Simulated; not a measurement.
# Scatterers in a linear Be chain

Which defect blocks the current most, and in which spin?

Program: an electronic-structure code. Level of theory: DFT RPBE, plane waves, PAW; relaxation of a chain's period, in the first sound run; inputs show where later runs differ. Results are calculated unless marked as measured.

### 1. Set-up

The cell holds 1 atom: 1 Be. Its edges and angles: a = 7.500 Å, b = 7.500 Å, c = 1.786 Å, α = 90.0°, β = 90.0°, γ = 90.0°. Vacuum lies along a and b. The structure's axis is c.

### 2. The relaxed wire

Band widths follow the bond lengths, so the chain is relaxed first. The atoms and the third cell vector are free; the box across stays fixed as vacuum. Moments are seeded so that a magnetic state can form if it lies lower. A Fermi-Dirac smearing is set since the result may be a metal. The pressure printed is a third of the stress's trace over the whole box, vacuum included; only the stress along the axis is relaxed.

input.yaml

```yaml
crystal:
  lattice:
    - [7.5, 0.0, 0.0]
    - [0.0, 7.5, 0.0]
    - [0.0, 0.0, 1.7856]
  atoms:
    - { symbol: Be, position: [0.5, 0.5, 0.0], spin: 0.5 }
magnetization:
  spin_polarized: true
kpoints:
  mp_grid: { grid: [1, 1, 45] }
scf:
  occupations: { method: fermi_dirac, width: 0.05 }
hamiltonian:
  xc: rpbe
relax:
  cell: { fix: [a, b, alpha, beta, gamma] }
  max_steps: 60
```

Launch:

```
$ dft run input.yaml --threads 4 --pin off --max-ram 8192MiB --backend cpu --events-out ev --progress --plain --runs-dir out
```

Numbers of over 12 decimals in the logs are rounded to 6 here.

The program printed:

```text
Engine: dft, aarch64-unknown-linux-gnu
Pseudopotentials: kind: paw
Pseudopotential: Be, paw, valence charge 2, recommended cutoff 420 eV (normal), Be.paw
Functional definition: RPBE
  parameter kappa = 0.804
  parameter beta = 0.066725
  exchange = rpbe_x(kappa = kappa, mu = beta*pi^2/3)
  correlation = pbe_c(beta = beta)
Crystal: 1 atoms, lattice volume = 100.440 Å³
Basis set: ecut = 420 eV, 1925 PW (Γ), exchange–correlation on 108×108×24 points (8 copies of the dense FFT grid, shifted against one another)
Bands: 6, of which v1, the nominal top of the filled ones, is band 1 counted from 1 (0 counted from 0)
Symmetry: 16 space group operations
Space group: P4/mmm (ITA 123), of the structure as read, at distance tolerance 4.6e-5 Å
Magnetic group: BNS 123.339 (UNI 999), of the structure as read, at distance tolerance 4.6e-5 Å
k-points: 23 of 45
Non-local potential: Be, projectors of the file, l = 0: 2, l = 1: 2, l = 2: 1
PAW form: soft (Blöchl's): semilocal exchange-correlation on the pseudo side does not see the compensation charge
PAW frozen core: Be, regenerated for the run's functional, and the local potential with it (the file was generated under x = pbe(κ = 0.804, μ = 0.219515), c = pbe(β = 0.066725))
PAW one-centre angular grid: Be, 110 points (default); XC on 64 Gauss nodes
Initial density: superposition of atomic densities (neutral atoms: chi_scale 0, normalization atom)
Starting moments: Σ|m| = 0.5 μB on 1 of 1 site
Initial wavefunctions: pseudopotential atomic-orbital guess
Functional: x = rpbe, c = pbe(β = 0.066725)
SCF iter   1: F=—  HF=-91.410575 eV  |F-HF|=—  |Δ(HF+E_count)|=         —  Δρ=2.18e-2 (↑1.73e-2 ↓2.18e-2)  dr2=1.96e0  dr2_m=3.38e-2  M=0.007 μB ∫|m|=0.014 μB  β_m=0.30  ethr=3.10e-3  ⟨swp⟩=5.8  Hψ=3058  notcnv=0
preconditioner: auto → none  [insulator: Δε(μ)=0.317 eV  Ē_g=9.864 eV  σ=0.050 eV  W_gap=0.92  n_scr=8 (ndim 8)  ℏωp=5.2 eV  f_vac=0.490  D(μ)=0.14/eV (n_scr^D=0)  ε∞_Penn≈1.3]
SCF iter   2: F=—  HF=-90.986811 eV  |F-HF|=—  |Δ(HF+E_count)|=   4.24e-1  Δρ=1.05e-2 (↑1.00e-2 ↓1.05e-2)  dr2=5.41e-1  dr2_m=5.74e-3  M=0.140 μB ∫|m|=0.140 μB  β_m=0.30  ethr=3.10e-3  ⟨swp⟩=2.5  Hψ=873  notcnv=0  defer=31
preconditioner: auto → LDOS  [metal: Δε(μ)=0.088 eV  Ē_g=9.125 eV  σ=0.050 eV  W_gap=0.36  n_scr=8 (ndim 8)  ℏωp=5.2 eV  f_vac=0.525  D(μ)=1.35/eV (n_scr^D=8)]
spin=Collinear: LDOS preconditioning applied to the charge; magnetization (m = ρ↑ − ρ↓) channel mixes plain (no charge-response kernel on spin).
SCF iter   3: F=—  HF=-90.872555 eV  |F-HF|=—  |Δ(HF+E_count)|=   1.14e-1  Δρ=3.12e-3 (↑2.08e-3 ↓3.12e-3)  dr2=4.69e-2  dr2_m=7.73e-4  M=0.360 μB ∫|m|=0.360 μB  β_m=1.00  ethr=3.10e-3  ⟨swp⟩=2.3  Hψ=508  notcnv=0  defer=31
SCF iter   4: F=—  HF=-90.862471 eV  |F-HF|=—  |Δ(HF+E_count)|=   1.01e-2  Δρ=2.24e-3 (↑2.24e-3 ↓7.48e-4)  dr2=3.54e-3  dr2_m=1.48e-3  M=0.360 μB ∫|m|=0.360 μB  β_m=1.00  ethr=2.34e-3  ⟨swp⟩=2.8  Hψ=467  notcnv=0  defer=33
SCF iter   5: F=—  HF=-90.869535 eV  |F-HF|=—  |Δ(HF+E_count)|=   7.06e-3  Δρ=1.67e-3 (↑5.57e-4 ↓1.67e-3)  dr2=4.13e-3  dr2_m=8.79e-4  M=0.403 μB ∫|m|=0.403 μB  β_m=1.00  ethr=1.77e-4  ⟨swp⟩=2.3  Hψ=493  notcnv=0  defer=33
SCF iter   6: F=—  HF=-90.870573 eV  |F-HF|=—  |Δ(HF+E_count)|=   1.04e-3  Δρ=1.01e-3 (↑3.76e-4 ↓1.01e-3)  dr2=1.30e-3  dr2_m=2.79e-4  M=0.422 μB ∫|m|=0.422 μB  β_m=1.00  ethr=1.77e-4  ⟨swp⟩=2.1  Hψ=429  notcnv=0  defer=33
SCF iter   7: F=—  HF=-90.871122 eV  |F-HF|=—  |Δ(HF+E_count)|=   5.49e-4  Δρ=4.22e-4 (↑4.22e-4 ↓1.29e-4)  dr2=2.63e-4  dr2_m=2.96e-5  M=0.424 μB ∫|m|=0.424 μB  β_m=1.00  ethr=6.52e-5  ⟨swp⟩=2.0  Hψ=484  notcnv=0  defer=33
SCF iter   8: F=—  HF=-90.871117 eV  |F-HF|=—  |Δ(HF+E_count)|=   4.94e-6  Δρ=2.96e-4 (↑2.96e-4 ↓1.22e-4)  dr2=2.29e-4  dr2_m=8.00e-6  M=0.425 μB ∫|m|=0.425 μB  β_m=0.30  ethr=1.32e-5  ⟨swp⟩=2.3  Hψ=348  notcnv=0  defer=33
Mixer restart at iter 8: flushing history
spin-set hold released at iteration 8 (site moments contracting): the magnetisation degrees of freedom join the quasi-Newton model from the next iteration; the mixer history was flushed
SCF iter   9: F=—  HF=-90.871079 eV  |F-HF|=—  |Δ(HF+E_count)|=   3.82e-5  Δρ=2.28e-4 (↑2.28e-4 ↓1.00e-4)  dr2=1.45e-4  dr2_m=4.46e-6  M=0.426 μB ∫|m|=0.426 μB  β_m=0.65  ethr=1.14e-5  ⟨swp⟩=1.5  Hψ=265  notcnv=0  defer=33
SCF iter  10: F=—  HF=-90.871018 eV  |F-HF|=—  |Δ(HF+E_count)|=   6.13e-5  Δρ=4.82e-5 (↑4.82e-5 ↓3.96e-5)  dr2=5.19e-6  dr2_m=1.90e-7  M=0.428 μB ∫|m|=0.428 μB  β_m=0.82  ethr=7.25e-6  ⟨swp⟩=2.6  Hψ=332  notcnv=0  defer=33
SCF iter  11: F=—  HF=-90.870761 eV  |F-HF|=—  |Δ(HF+E_count)|=   2.57e-4  Δρ=2.06e-5 (↑1.46e-5 ↓2.06e-5)  dr2=4.36e-7  dr2_m=1.58e-7  M=0.429 μB ∫|m|=0.429 μB  β_m=0.91  ethr=2.59e-7  ⟨swp⟩=2.0  Hψ=468  notcnv=0  defer=33
SCF iter  12: F=—  HF=-90.870761 eV  |F-HF|=—  |Δ(HF+E_count)|=   6.36e-7  Δρ=1.11e-5 (↑6.28e-6 ↓1.11e-5)  dr2=1.18e-7  dr2_m=3.99e-8  M=0.429 μB ∫|m|=0.429 μB  β_m=0.96  ethr=5.00e-9  ⟨swp⟩=3.7  Hψ=532  notcnv=0
SCF iter  13: F=—  HF=-90.870762 eV  |F-HF|=—  |Δ(HF+E_count)|=   1.63e-7  Δρ=2.25e-6 (↑9.05e-7 ↓2.25e-6)  dr2=4.61e-9  dr2_m=1.78e-9  M=0.430 μB ∫|m|=0.430 μB  β_m=0.98  ethr=5.00e-9  ⟨swp⟩=3.7  Hψ=530  notcnv=0
SCF iter  14: F=-90.870762 eV  HF=-90.870762 eV  |F-HF|=2.40e-11  |Δ(HF+E_count)|=   4.91e-9  Δρ=2.24e-7 (↑1.74e-7 ↓2.24e-7)  dr2=9.37e-11  dr2_m=2.27e-11  M=0.430 μB ∫|m|=0.430 μB  ethr=2.30e-10  ⟨swp⟩=3.0  Hψ=489  notcnv=0
SCF 1 converged in 14 iterations: F = -90.870762 eV  dr2 = 9.37e-11
  greatest PAW one-centre occupation: 0.581 electrons in one spin orbital (limit 2), on the Be atom at site 0 (counted from 0), in its partial waves of l = 1
relax step   1: F+E_penalty+E_count = -90.87076160 eV  Δ(F+E_penalty+E_count) = +0.000e0 eV  max|allowed force component| = 0.000e0 eV/Å  Δτ_max = 0.0000 Å  P = +3.471 GPa  Ω = 100.440 Å³  fix = [a, b, alpha, beta, gamma]  reactions: a -0.012, b -0.012 GPa  (14 SCF iters, dr2 threshold 1.00e-7 eV, accepted)
Crystal: 1 atoms, lattice volume = 105.336 Å³
Basis set: ecut = 420 eV, 2031 PW (Γ), exchange–correlation on 108×108×24 points (8 copies of the dense FFT grid, shifted against one another)
Initial density: handed on by an earlier stage of this run
Starting moments: Σ|m| = 0.5 μB on 1 of 1 site; this step starts from the density that it was given
Initial wavefunctions: those handed on with the density
iter 1 solved again at ethr=4.56e-4 eV; its pass at ethr=3.10e-3 eV (dr2=9.12e-3 eV) is discarded
[...]
iter 13 did not close the SCF: its close was put off for a magnetic moment that had not settled (scf_convergence_deferred on its scf_iter line)
SCF iter  13: F=-91.319222 eV  HF=-91.319222 eV  |F-HF|=9.38e-10  |Δ(HF+E_count)|=   5.54e-9  Δρ=2.56e-7 (↑2.56e-7 ↓7.59e-8)  dr2=1.82e-10  dr2_m=9.34e-12  M=0.037 μB ∫|m|=0.037 μB  β_m=0.90  ethr=3.61e-11  ⟨swp⟩=1.0  Hψ=766  notcnv=0
SCF iter  14: F=-91.319222 eV  HF=-91.319222 eV  |F-HF|=3.09e-11  |Δ(HF+E_count)|=  5.26e-10  Δρ=3.43e-8 (↑3.25e-8 ↓3.43e-8)  dr2=3.04e-12  dr2_m=5.97e-13  M=0.037 μB ∫|m|=0.037 μB  ethr=9.09e-12  ⟨swp⟩=1.0  Hψ=756  notcnv=0
SCF 3 converged in 14 iterations: F = -91.319222 eV  dr2 = 3.04e-12
  greatest PAW one-centre occupation: 0.463 electrons in one spin orbital (limit 2), on the Be atom at site 0 (counted from 0), in its partial waves of l = 0
relax step   3: F+E_penalty+E_count = -91.31922239 eV  Δ(F+E_penalty+E_count) = -1.809e-1 eV  max|allowed force component| = 0.000e0 eV/Å  Δτ_max = 0.0000 Å  P = +1.552 GPa  Ω = 110.233 Å³  energy of the carried Pulay correction = -2.293e-4 eV  fix = [a, b, alpha, beta, gamma]  reactions: a -0.075, b -0.075 GPa  (14 SCF iters, dr2 threshold 1.00e-7 eV, accepted)
[...]
relax step   4: F+E_penalty+E_count = -91.43201329 eV  Δ(F+E_penalty+E_count) = -1.128e-1 eV  max|allowed force component| = 0.000e0 eV/Å  Δτ_max = 0.0000 Å  P = +0.754 GPa  Ω = 115.255 Å³  energy of the carried Pulay correction = -3.422e-4 eV  fix = [a, b, alpha, beta, gamma]  reactions: a -0.094, b -0.094 GPa  (9 SCF iters, dr2 threshold 1.00e-7 eV, accepted)
[...]
relax step   5: F+E_penalty+E_count = -91.47703659 eV  Δ(F+E_penalty+E_count) = -4.502e-2 eV  max|allowed force component| = 0.000e0 eV/Å  Δτ_max = 0.0000 Å  P = +0.124 GPa  Ω = 120.151 Å³  energy of the carried Pulay correction = -4.495e-4 eV  fix = [a, b, alpha, beta, gamma]  reactions: a -0.102, b -0.102 GPa  (8 SCF iters, dr2 threshold 1.00e-7 eV, accepted)
[...]
relax step   6: F+E_penalty+E_count = -91.48015848 eV  Δ(F+E_penalty+E_count) = -3.122e-3 eV  max|allowed force component| = 0.000e0 eV/Å  Δτ_max = 0.0000 Å  P = -0.060 GPa  Ω = 121.853 Å³  energy of the carried Pulay correction = -4.862e-4 eV  fix = [a, b, alpha, beta, gamma]  reactions: a -0.104, b -0.104 GPa  (7 SCF iters, dr2 threshold 1.00e-7 eV, accepted)
[...]
relax step   7: F+E_penalty+E_count = -91.48233584 eV  Δ(F+E_penalty+E_count) = -2.177e-3 eV  max|allowed force component| = 0.000e0 eV/Å  Δτ_max = 0.0000 Å  P = -0.046 GPa  Ω = 121.853 Å³  fix = [a, b, alpha, beta, gamma]  reactions: a -0.098, b -0.098 GPa  stress off target by 5.78e-2 GPa on what of the cell is left free  SCF on the basis re-selected at this cell (its energy is not comparable with the rows above)  (5 SCF iters)
[...]
relax step   8: F+E_penalty+E_count = -91.48236673 eV  Δ(F+E_penalty+E_count) = -3.089e-5 eV  max|allowed force component| = 0.000e0 eV/Å  Δτ_max = 0.0000 Å  P = -0.064 GPa  Ω = 122.032 Å³  energy of the carried Pulay correction = -3.193e-6 eV  fix = [a, b, alpha, beta, gamma]  reactions: a -0.098, b -0.098 GPa  (5 SCF iters, dr2 threshold 8.35e-9 eV, accepted)
iter 1 solved again at ethr=7.11e-7 eV; its pass at ethr=3.10e-3 eV (dr2=1.42e-5 eV) is discarded
SCF iter   1: F=—  HF=-91.482369 eV  |F-HF|=—  |Δ(HF+E_count)|=         —  Δρ=2.68e-7 (↑2.64e-7 ↓2.68e-7)  dr2=4.42e-11  dr2_m=1.55e-12  M=-0.000 μB ∫|m|=0.000 μB  β_m=0.30  ethr=7.11e-7  ⟨swp⟩=2.6  Hψ=3420  notcnv=0
eigensolver tolerance schedule: the retry pair's looser diagonalisation over-reported the residual by 321551.21 of it (diagonalisation noise at an unbounded share of the residual, at the tolerance the schedule requests for it); recorded, not acted on — ethr = c·dr2/N_el stays at c = 1.0e-1
preconditioner: auto → none  [insulator: Δε(μ)=0.460 eV  Ē_g=6.944 eV  σ=0.050 eV  W_gap=0.98  n_scr=8 (ndim 8)  ℏωp=4.8 eV  f_vac=0.553  D(μ)=0.07/eV (n_scr^D=0)  ε∞_Penn≈1.5]
SCF iter   2: F=—  HF=-91.482369 eV  |F-HF|=—  |Δ(HF+E_count)|=   1.21e-7  Δρ=1.83e-7 (↑1.83e-7 ↓1.79e-7)  dr2=1.44e-11  dr2_m=9.63e-13  M=-0.000 μB ∫|m|=0.000 μB  β_m=0.39  ethr=2.21e-12  ⟨swp⟩=3.2  Hψ=400  notcnv=0
SCF iter   3: F=-91.482369 eV  HF=-91.482369 eV  |F-HF|=1.10e-8  |Δ(HF+E_count)|=   7.42e-9  Δρ=1.10e-7 (↑1.10e-7 ↓1.07e-7)  dr2=5.24e-12  dr2_m=4.87e-13  M=-0.000 μB ∫|m|=0.000 μB  ethr=1.00e-12  ⟨swp⟩=6.5  Hψ=755  notcnv=0
the starting moments were not kept: the SCF closed with an absolute magnetisation of 6.6e-7 μB, where they sum to 0.5 μB in size (1 site). That is at most 0.1 of that sum. Measured as dr2_m measures the in/out step, that magnetisation stands 9.7e-14 eV from none, at or under the dr2_threshold of 1.0e-11 eV: it is no larger than a step whose dr2_m would equal this threshold.
SCF 9 converged in 3 iterations: F = -91.482369 eV  dr2 = 5.24e-12
relax step   9: F+E_penalty+E_count = -91.48236911 eV  Δ(F+E_penalty+E_count) = -2.383e-6 eV  max|allowed force component| = 0.000e0 eV/Å  Δτ_max = 0.0000 Å  P = -0.064 GPa  Ω = 122.032 Å³  fix = [a, b, alpha, beta, gamma]  reactions: a -0.098, b -0.098 GPa  stress off target by 3.36e-3 GPa on what of the cell is left free  SCF on the basis re-selected at this cell (its energy is not comparable with the rows above)  (3 SCF iters)
basis re-selected at this cell: Δ(F+E_penalty+E_count) = -2.383e-6 eV, ΔP = +0.000 GPa vs the last step (what re-selecting the basis moved, of the pressure what is left beyond the Pulay correction that the steps carried, after the strain that the cell walked since its last selection, with what the two solves' SCF thresholds leave and, on support functions, any second-order correction that the steps lacked; it is no measure of the basis error at this ecutwfc). This SCF's stress stands 3.36e-3 GPa from its target on what of the cell is left free (relax.cell.stress_tol is 5.00e-2 GPa) and its largest allowed force component is 0.00e0 eV/Å (relax.f_tol is 1.00e-2 eV/Å): [rest of the remark cut]
SCF converged after 3 iterations
Magnetization: -0.0000 μB (1.0000 up, 1.0000 down)
Absolute magnetization: 0.0000 μB (∫|ρ↑−ρ↓|, with the PAW one-centre terms)
Spin contamination: 0.0000 ħ² per cell (⟨S²⟩ above its minimum at these occupations)
Per-site moments (μB) at R_I (Å): [(-4.489207003044634e-8, 0.894901)]
Free energy (F): -91.482369 eV
Harris-Foulkes:  -91.482369 eV  (|F-HF|=1.10e-8)
Internal energy: -91.481316 eV  (E = F + TS)
E sigma→0 (E₀):  -91.481842 eV
Entropy (-TS):   -0.001053 eV (-1.053 meV/atom)
Fermi energy:    -2.314032 eV
--- Per-component energies (eV) ---
  E_band       = -9.404202
  E_kinetic    = 15.037936
  E_local      = -47.694592  (includes V_loc(G=0)·N_el)
  E_nonlocal   = 5.678824
  E_hartree    = 17.862454
  E_xc         = -16.877153
  E_vxc        = -16.701399  (∫ρ·V_xc dr)
  E_paw        = -60.543050  (= ΣΔE_a)
  E_vpaw       = -1.449878  (= ΣTr[D̂ρ^β])
  E_aug_tail   = -0.000000  (compensation charges beyond the density's cutoff)
  E_ewald      = -4.939268
  E_core_change = -0.006466  (= ΣΔE_core)
  E_smearing   = -0.001053  (= −TS)
  E_closure    = -0.000000  (closes the sum)
  Σ components = -91.482369   (vs F -91.482369, Δ=0.00e0)
--- Forces (eV/Å), atoms counted from 1 ---
  atom   1  Be     0.00000000     0.00000000     0.00000000
  max |Σ_I F_I| component: 6.90e-31 eV/Å
--- Stress (GPa, compression-positive) ---
       -0.098127       0.000000       0.000000
        0.000000      -0.098127       0.000000
        0.000000       0.000000       0.003358
  P = ⅓ Tr σ = -0.0643 GPa (-0.643 kbar)
--- Relaxed structure (7 steps of the walk, 7 accepted, 2 SCFs on fresh bases) ---
  F+E_penalty+E_count = -91.48236911 eV   max|allowed force component| = 0.000e0 eV/Å   (the final SCF, on the basis selected at the relaxed cell)
  cell:  # Å, volume = 122.0319 Å³
    - [7.5, 0.0, 0.0]
    - [0.0, 7.5, 0.0]
    - [0.0, 0.0, 2.169456]
  atoms:
    - { symbol: Be, position: [0.5, 0.5, 0.0] }
```

Elapsed: 5.4 s, on 4 threads of Arm Neoverse V2, shared host; peak memory 0.33 GiB.

Step by step:

```
step  energy less that of the first step (eV)  largest force component (eV/Å)  pressure (GPa)  volume (Å³)
   1                                   0.0000                          0.0000            3.47       100.44
   2                                  -0.2675                          0.0000            2.38       105.34
   3                                  -0.4485                          0.0000            1.55       110.23
   4                                  -0.5613                          0.0000            0.75       115.25
   5                                  -0.6063                          0.0000            0.12       120.15
   6                                  -0.6094                          0.0000           -0.06       121.85
  7*                                  -0.6116                          0.0000           -0.05       121.85
   8                                  -0.6116                          0.0000           -0.06       122.03
  9*                                  -0.6116                          0.0000           -0.06       122.03
```

Relaxation steps marked * repeat the geometry before them on a plane-wave basis chosen anew for their cell, so energy and pressure can jump there.

```csv
cell as run,before,after,change
c (Å),1.786,2.169,+21.5 %
```

The relaxed structure:

```xyz
1
Lattice="7.5000 0.0000 0.0000 0.0000 7.5000 0.0000 0.0000 0.0000 2.1695" Properties=species:S:1:pos:R:3
Be    3.7500    3.7500    0.0000
```

Numbers from this step:

```yaml
energy_at_zero_smearing: -91.4818 eV
cell_length_along_the_wire: 2.169 Å
```

The cell's length comes to 2.169 Å with no moment. That is +21 % against the start, more than a small adjustment.

The cell grew by 21.5 % in its periodic edges.

(Part 1 of 4 ends here.)

[Logs are printed without paths, hosts, clocks, repeated set-up lines and the standing remarks that a program may print on its own settings, such as how far it seeks lower states.]

[Hosts, paths, dates, database ids (printed as entryN), source tags and the programs' standing remarks are cut or masked in the printed files.]
